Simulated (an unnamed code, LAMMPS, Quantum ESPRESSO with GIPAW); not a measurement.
# NMR parameters of a model of aluminosilicate glass, Si5Al4Li14O23, part 2 of 3

LAMMPS, the unnamed code and Quantum ESPRESSO with GIPAW; PBE.

So far: A classical quench; Relaxing the model.

## Step 3: Electric field gradients

Quadrupolar couplings follow from the ground-state density, with its shape near the nuclei restored by PAW, so they come from a single point.

This step: DFT, PBE, plane waves, PAW, scalar-relativistic, field gradients; PAW set soft_1, on the relaxed atoms.

input.yaml

```yaml
crystal:
  lattice:
    - [7.72643639, -0.08273401, 0.07746654]
    - [-0.08273401, 7.89130332, 0.03111319]
    - [0.07746654, 0.03111319, 7.99030735]
  atoms:
    - { symbol: Si, position: [0.86554237, 0.09241158, 0.42784307] }
    - { symbol: Si, position: [0.70375559, 0.91300419, 0.91780953] }
[... 38 atom lines left out ...]
    - { symbol: O, position: [0.72457317, 0.93765234, 0.4301558] }
    - { symbol: O, position: [0.92712228, 0.15466394, 0.6154328] }
    - { symbol: O, position: [0.27234797, 0.75649528, 0.28288961] }
    - { symbol: O, position: [0.28916445, 0.56400755, 0.01088754] }
    - { symbol: O, position: [0.54212484, -0.0104345, 0.80440967] }
    - { symbol: O, position: [0.79004838, 0.7546006, 0.8027398] }
  symmetry: { detect: false }
kpoints:
  mp_grid: { grid: [2, 2, 2] }
scf:
  occupations: { method: fixed }
hamiltonian:
  xc: pbe
  pseudopotentials: { kind: paw, frozen_core: stored, paw: { folder: soft_1 } }
output:
  forces: true
  stress: true
  efg: { quadrupole_moments_barn: { Al: 0.1466, Li: -0.0401, O: -0.02558 } }
  write_density: true
  write_potential: true
  elf: true
  volumetric_format: npy
```

The run is started by

```console
> dft run input.yaml --threads 4 --pin off --max-ram 14336MiB --backend cpu --events-out ev --progress --plain --runs-dir out
```

What it wrote:

```text
[... set-up, SCF cycles and energies left out ...]
--- PAW observables at the nuclei: V_zz in 10²¹ V/m², potentials from the cell's mean, atoms counted from 1 ---
  atom   1  Si V_zz =    +2.180661   η = 0.8576   by run symmetry: not_imposed
            electrostatic potential = -1355.416467 V   contact ρ = none
  atom   2  Si V_zz =    -4.167798   η = 0.7252   by run symmetry: not_imposed
            electrostatic potential = -1355.193749 V   contact ρ = none
  atom   3  Si V_zz =    +1.562473   η = 0.7991   by run symmetry: not_imposed
            electrostatic potential = -1354.205434 V   contact ρ = none
  atom   4  Si V_zz =    +2.449484   η = 0.4540   by run symmetry: not_imposed
            electrostatic potential = -1356.017269 V   contact ρ = none
  atom   5  Si V_zz =    +2.557854   η = 0.6421   by run symmetry: not_imposed
            electrostatic potential = -1355.069697 V   contact ρ = none
  atom   6  Al V_zz =    +0.712938   η = 0.8582   by run symmetry: not_imposed   C_q = +2.5272 MHz
            electrostatic potential = -1226.083113 V   contact ρ = none
  atom   7  Al V_zz =    -2.135109   η = 0.2430   by run symmetry: not_imposed   C_q = -7.5685 MHz
            electrostatic potential = -1226.605138 V   contact ρ = none
  atom   8  Al V_zz =    +2.934291   η = 0.1998   by run symmetry: not_imposed   C_q = +10.4014 MHz
            electrostatic potential = -1227.227928 V   contact ρ = none
  atom   9  Al V_zz =    +1.815870   η = 0.3433   by run symmetry: not_imposed   C_q = +6.4368 MHz
            electrostatic potential = -1226.004945 V   contact ρ = none
  atom  10  Li V_zz =    +0.361426   η = 0.4214   by run symmetry: not_imposed   C_q = -0.3504 MHz
            electrostatic potential = -167.932364 V   contact ρ = none
  atom  11  Li V_zz =    -0.352953   η = 0.6779   by run symmetry: not_imposed   C_q = +0.3422 MHz
            electrostatic potential = -167.394634 V   contact ρ = none
  atom  12  Li V_zz =    -0.195507   η = 0.9832   by run symmetry: not_imposed   C_q = +0.1896 MHz
            electrostatic potential = -167.500257 V   contact ρ = none
  atom  13  Li V_zz =    -0.305619   η = 0.1575   by run symmetry: not_imposed   C_q = +0.2963 MHz
            electrostatic potential = -168.847044 V   contact ρ = none
  atom  14  Li V_zz =    +0.265356   η = 0.5882   by run symmetry: not_imposed   C_q = -0.2573 MHz
            electrostatic potential = -168.273120 V   contact ρ = none
  atom  15  Li V_zz =    -0.337549   η = 0.8330   by run symmetry: not_imposed   C_q = +0.3273 MHz
            electrostatic potential = -168.172240 V   contact ρ = none
  atom  16  Li V_zz =    -0.352122   η = 0.7234   by run symmetry: not_imposed   C_q = +0.3414 MHz
            electrostatic potential = -168.400441 V   contact ρ = none
  atom  17  Li V_zz =    +0.340722   η = 0.7608   by run symmetry: not_imposed   C_q = -0.3304 MHz
            electrostatic potential = -167.663788 V   contact ρ = none
  atom  18  Li V_zz =    -0.442390   η = 0.2891   by run symmetry: not_imposed   C_q = +0.4289 MHz
            electrostatic potential = -168.296784 V   contact ρ = none
  atom  19  Li V_zz =    +0.269762   η = 0.2296   by run symmetry: not_imposed   C_q = -0.2616 MHz
            electrostatic potential = -168.626975 V   contact ρ = none
  atom  20  Li V_zz =    +0.215054   η = 0.4841   by run symmetry: not_imposed   C_q = -0.2085 MHz
            electrostatic potential = -168.069419 V   contact ρ = none
  atom  21  Li V_zz =    +0.205541   η = 0.5658   by run symmetry: not_imposed   C_q = -0.1993 MHz
            electrostatic potential = -167.933780 V   contact ρ = none
  atom  22  Li V_zz =    -0.288858   η = 0.4040   by run symmetry: not_imposed   C_q = +0.2801 MHz
            electrostatic potential = -168.023176 V   contact ρ = none
  atom  23  Li V_zz =    +0.415375   η = 0.4513   by run symmetry: not_imposed   C_q = -0.4028 MHz
            electrostatic potential = -168.045024 V   contact ρ = none
  atom  24  O  V_zz =    +3.475868   η = 0.6230   by run symmetry: not_imposed   C_q = -2.1499 MHz
            electrostatic potential = -619.696940 V   contact ρ = none
  atom  25  O  V_zz =    +7.664212   η = 0.4717   by run symmetry: not_imposed   C_q = -4.7405 MHz
[...]
atom  26  O  V_zz =    +6.568177   η = 0.5296   by run symmetry: not_imposed   C_q = -4.0626 MHz
[...]
atom  27  O  V_zz =    +3.129752   η = 0.6081   by run symmetry: not_imposed   C_q = -1.9358 MHz
[...]
atom  28  O  V_zz =    +5.969857   η = 0.2859   by run symmetry: not_imposed   C_q = -3.6925 MHz
[...]
atom  29  O  V_zz =    +4.887430   η = 0.6901   by run symmetry: not_imposed   C_q = -3.0230 MHz
[...]
atom  30  O  V_zz =    +1.345191   η = 0.5494   by run symmetry: not_imposed   C_q = -0.8320 MHz
[...]
atom  31  O  V_zz =    +4.304205   η = 0.0456   by run symmetry: not_imposed   C_q = -2.6622 MHz
[...]
atom  32  O  V_zz =    +6.128949   η = 0.5424   by run symmetry: not_imposed   C_q = -3.7909 MHz
[...]
atom  33  O  V_zz =    +5.074214   η = 0.3053   by run symmetry: not_imposed   C_q = -3.1385 MHz
[...]
atom  34  O  V_zz =    +2.623983   η = 0.9143   by run symmetry: not_imposed   C_q = -1.6230 MHz
[...]
atom  35  O  V_zz =    +7.380886   η = 0.2940   by run symmetry: not_imposed   C_q = -4.5652 MHz
[...]
atom  36  O  V_zz =    +8.344433   η = 0.6075   by run symmetry: not_imposed   C_q = -5.1612 MHz
[...]
atom  37  O  V_zz =    +5.354738   η = 0.2302   by run symmetry: not_imposed   C_q = -3.3120 MHz
[...]
atom  38  O  V_zz =    +5.294688   η = 0.1629   by run symmetry: not_imposed   C_q = -3.2749 MHz
[...]
atom  39  O  V_zz =    +5.171286   η = 0.1800   by run symmetry: not_imposed   C_q = -3.1986 MHz
            electrostatic potential = -620.303172 V   contact ρ = none
  atom  40  O  V_zz =    +5.054020   η = 0.2447   by run symmetry: not_imposed   C_q = -3.1260 MHz
            electrostatic potential = -620.352845 V   contact ρ = none
  atom  41  O  V_zz =    +5.485455   η = 0.1204   by run symmetry: not_imposed   C_q = -3.3929 MHz
            electrostatic potential = -620.281836 V   contact ρ = none
  atom  42  O  V_zz =    +7.008771   η = 0.2083   by run symmetry: not_imposed   C_q = -4.3351 MHz
            electrostatic potential = -619.672774 V   contact ρ = none
  atom  43  O  V_zz =    +6.036315   η = 0.1923   by run symmetry: not_imposed   C_q = -3.7336 MHz
            electrostatic potential = -619.601586 V   contact ρ = none
  atom  44  O  V_zz =    +4.996917   η = 0.1797   by run symmetry: not_imposed   C_q = -3.0907 MHz
            electrostatic potential = -620.516654 V   contact ρ = none
  atom  45  O  V_zz =    +7.442268   η = 0.1632   by run symmetry: not_imposed   C_q = -4.6032 MHz
            electrostatic potential = -619.056900 V   contact ρ = none
  atom  46  O  V_zz =   +10.090498   η = 0.1427   by run symmetry: not_imposed   C_q = -6.2412 MHz
            electrostatic potential = -618.560417 V   contact ρ = none
--- Band table (eV; the first three rows and the last of 8) ---
[...]
```

Run time: 16 s. Hardware: 4 threads of Arm Neoverse V2, shared host; peak memory 1.9 GiB; 64 s of CPU time.

The largest coupling is 10.4 MHz, on Al8 (Al[4]).

## Step 4: The SCF step for GIPAW

The magnetic response is built on the occupied wave functions of its own program, converged tightly since errors pass straight into the currents. One k-point at (¼, ¼, ¼) stands for the zone, which converges faster than Γ at the same cost.

A patched development version of Quantum ESPRESSO. The PAW files were made with ld1.x from the pslibrary 1.0.0 recipes, with GIPAW reconstruction switched on.

scf.in

```
&control
  calculation = 'scf'
  prefix = 'x'
  outdir = './tmp/'
  pseudo_dir = './'
/
&system
  ibrav = 0
  nat = 46
  ntyp = 4
  ecutwfc = 50
  ecutrho = 330
  nbnd = 106
  nosym = .true.
/
&electrons
  conv_thr = 1.0d-09
  mixing_beta = 0.7
  electron_maxstep = 100
/
ATOMIC_SPECIES
  Si 28.085 Si.pbe-n-kjpaw_psl.1.0.0-gipaw.UPF
  Al 26.982 Al.pbe-n-kjpaw_psl.1.0.0-gipaw.UPF
  Li 6.940 Li.pbe-sl-kjpaw_psl.1.0.0-gipaw.UPF
  O 15.999 O.pbe-n-kjpaw_psl.1.0.0-gipaw.UPF
CELL_PARAMETERS angstrom
  7.72643639 -0.08273401 0.07746654
  -0.08273401 7.89130332 0.03111319
  0.07746654 0.03111319 7.99030735
ATOMIC_POSITIONS crystal
  Si 0.86554237 0.09241158 0.42784307
  Si 0.70375559 0.91300419 0.91780953
  Si 0.91373189 0.65193486 0.67046656
  Si 0.16902472 0.70288372 0.10551167
  Si 0.58783815 0.48880816 0.53103251
  Al 0.18671740 0.88541569 0.44087140
  Al 0.09061959 0.31555331 0.65089396
  Al 0.61538539 0.30214846 0.19219614
  Al 0.43023489 0.13887832 0.67572690
  Li 0.74689836 0.26102801 0.83082497
  Li 0.29010539 0.65302325 0.78475994
  Li 0.04747523 -0.00957842 0.80079418
  Li 0.31310954 0.55438959 0.40246489
  Li 0.96329273 0.45020321 0.32984066
  Li 0.38204056 -0.01122418 1.01194747
  Li 0.85457633 0.53721086 0.98525422
  Li 0.78774157 0.76100010 0.26607117
  Li 0.26849716 0.20753621 0.33619473
  Li 0.52190993 0.60390598 0.07843073
  Li 0.52254285 0.96176306 0.28532417
  Li 0.36199181 0.34084501 0.97415625
  Li 0.56551629 0.84429748 0.59279425
  Li 0.01853597 0.03060651 0.09922284
  O 0.24593908 0.21741877 0.78248070
  O 0.58210942 0.30604749 0.63051175
  O 0.80647331 0.24698829 0.30340045
  O 0.43726153 0.16226851 0.16661633
  O 0.53987273 0.46818493 0.33257584
  O 0.04753262 0.02397845 0.33413912
  O 0.65223323 0.40842528 1.00306501
  O 0.36083183 0.01109727 0.50938211
  O -0.01151902 0.48569253 0.76826666
  O 0.61961061 0.82695553 0.08610124
  O 0.15948870 0.38388847 0.45443387
  O 0.07436567 0.77581109 0.60729581
  O 0.79148916 0.57488571 0.51976759
  O 0.84807781 0.05919429 0.94442102
  O 0.45633982 0.62584065 0.60828230
  O 0.97534700 0.63374501 0.16478162
  O 0.16624070 0.87342360 0.98561814
  O 0.72457317 0.93765234 0.43015580
  O 0.92712228 0.15466394 0.61543280
  O 0.27234797 0.75649528 0.28288961
  O 0.28916445 0.56400755 0.01088754
  O 0.54212484 -0.01043450 0.80440967
  O 0.79004838 0.75460060 0.80273980
K_POINTS crystal
  1
  0.25 0.25 0.25 1
```

The run is started by

```console
> mpirun -np 4 pw.x -in scf.in > scf.out
```

What it wrote:

```text
bravais-lattice index     =            0
     lattice parameter (alat)  =      14.6024  a.u.
     unit-cell volume          =    3286.9269 (a.u.)^3
     number of atoms/cell      =           46
     number of atomic types    =            4
     number of electrons       =       212.00
     number of Kohn-Sham states=          106
     kinetic-energy cutoff     =      50.0000  Ry
     charge density cutoff     =     330.0000  Ry
     scf convergence threshold =      1.0E-09
     mixing beta               =       0.7000
     number of iterations used =            8  plain     mixing
     Exchange-correlation= SLA-PW-PBX-PBC
                           (   1   4   3   4   0   0   0)
[...]
Si                4.00    28.08500     Si( 1.00)
     Al                3.00    26.98200     Al( 1.00)
     Li                3.00     6.94000     Li( 1.00)
     O                 6.00    15.99900     O ( 1.00)

     No symmetry found
[...]
number of k points=     1
[...]
Dense  grid:   332763 G-vectors     FFT dimensions: (  90,  90,  90)

     Smooth grid:   156975 G-vectors     FFT dimensions: (  72,  72,  72)

     Check: negative core charge=   -0.000003

     Initial potential from superposition of free atoms

     starting charge     211.9235, renormalised to     212.0000
     Starting wfcs are  198 randomized atomic wfcs

     Self-consistent Calculation

     iteration #  1     ecut=    50.00 Ry     beta= 0.70
     Davidson diagonalization with overlap
     ethr =  1.00E-02,  avg # of iterations =  2.0

     total energy              =   -1558.38755561 Ry
     estimated scf accuracy    <      11.78877199 Ry

     iteration #  2     ecut=    50.00 Ry     beta= 0.70
     Davidson diagonalization with overlap
     ethr =  5.56E-03,  avg # of iterations =  7.0

     total energy              =   -1564.67084990 Ry
     estimated scf accuracy    <       6.46622280 Ry

     iteration #  3     ecut=    50.00 Ry     beta= 0.70
     Davidson diagonalization with overlap
     ethr =  3.05E-03,  avg # of iterations =  2.0

     total energy              =   -1564.40794300 Ry
     estimated scf accuracy    <       1.38735866 Ry

     iteration #  4     ecut=    50.00 Ry     beta= 0.70
     Davidson diagonalization with overlap
     ethr =  6.54E-04,  avg # of iterations =  6.0

     total energy              =   -1565.73714463 Ry
     estimated scf accuracy    <       0.92199151 Ry

     iteration #  5     ecut=    50.00 Ry     beta= 0.70
     Davidson diagonalization with overlap
     ethr =  4.35E-04,  avg # of iterations =  1.0

     total energy              =   -1565.41057669 Ry
     estimated scf accuracy    <       0.51550626 Ry

     iteration #  6     ecut=    50.00 Ry     beta= 0.70
     Davidson diagonalization with overlap
     ethr =  2.43E-04,  avg # of iterations =  9.0

     total energy              =   -1565.70112787 Ry
     estimated scf accuracy    <       0.60325781 Ry

[...]
total energy              =   -1565.74305377 Ry
[...]
iteration # 30     ecut=    50.00 Ry     beta= 0.70
     Davidson diagonalization with overlap
     ethr =  1.48E-12,  avg # of iterations =  2.0

     total energy              =   -1565.74305377 Ry
     estimated scf accuracy    <          1.5E-09 Ry

     iteration # 31     ecut=    50.00 Ry     beta= 0.70
     Davidson diagonalization with overlap
     ethr =  6.85E-13,  avg # of iterations = 11.0

     total energy              =   -1565.74305377 Ry
     estimated scf accuracy    <          1.2E-09 Ry

     iteration # 32     ecut=    50.00 Ry     beta= 0.70
     Davidson diagonalization with overlap
     ethr =  5.47E-13,  avg # of iterations =  2.0

     End of self-consistent calculation
     [one-electron energies left out]

!    total energy              =   -1565.74305377 Ry
     total all-electron energy =     -8520.522021 Ry
     estimated scf accuracy    <          7.1E-10 Ry

     The total energy is the sum of the following terms:
     one-electron contribution =    -443.98703914 Ry
     hartree contribution      =     318.75945197 Ry
     xc contribution           =    -268.28668637 Ry
     ewald contribution        =    -636.57118241 Ry
     one-center paw contrib.   =    -535.65759782 Ry

     convergence has been achieved in  32 iterations
[...]
JOB DONE.
```

[end of part 2 of 3]

[Banner, clock, file and message-heading lines were taken out of the pw.x and gipaw.x logs.]

[Logs are printed without paths, hosts, clocks, repeated set-up lines and the standing remarks that a program may print on its own settings, such as how far it seeks lower states.]

[Hosts, paths, dates, database ids (printed as entryN), source tags and the programs' standing remarks are cut or masked in the printed files.]

[Where a shifted k mesh is named, it is that of the shielding runs; field gradients and relaxations by the unnamed code can have run on the unshifted mesh.]

[This study's Quantum ESPRESSO runs used a patched development version (8.0dev).]
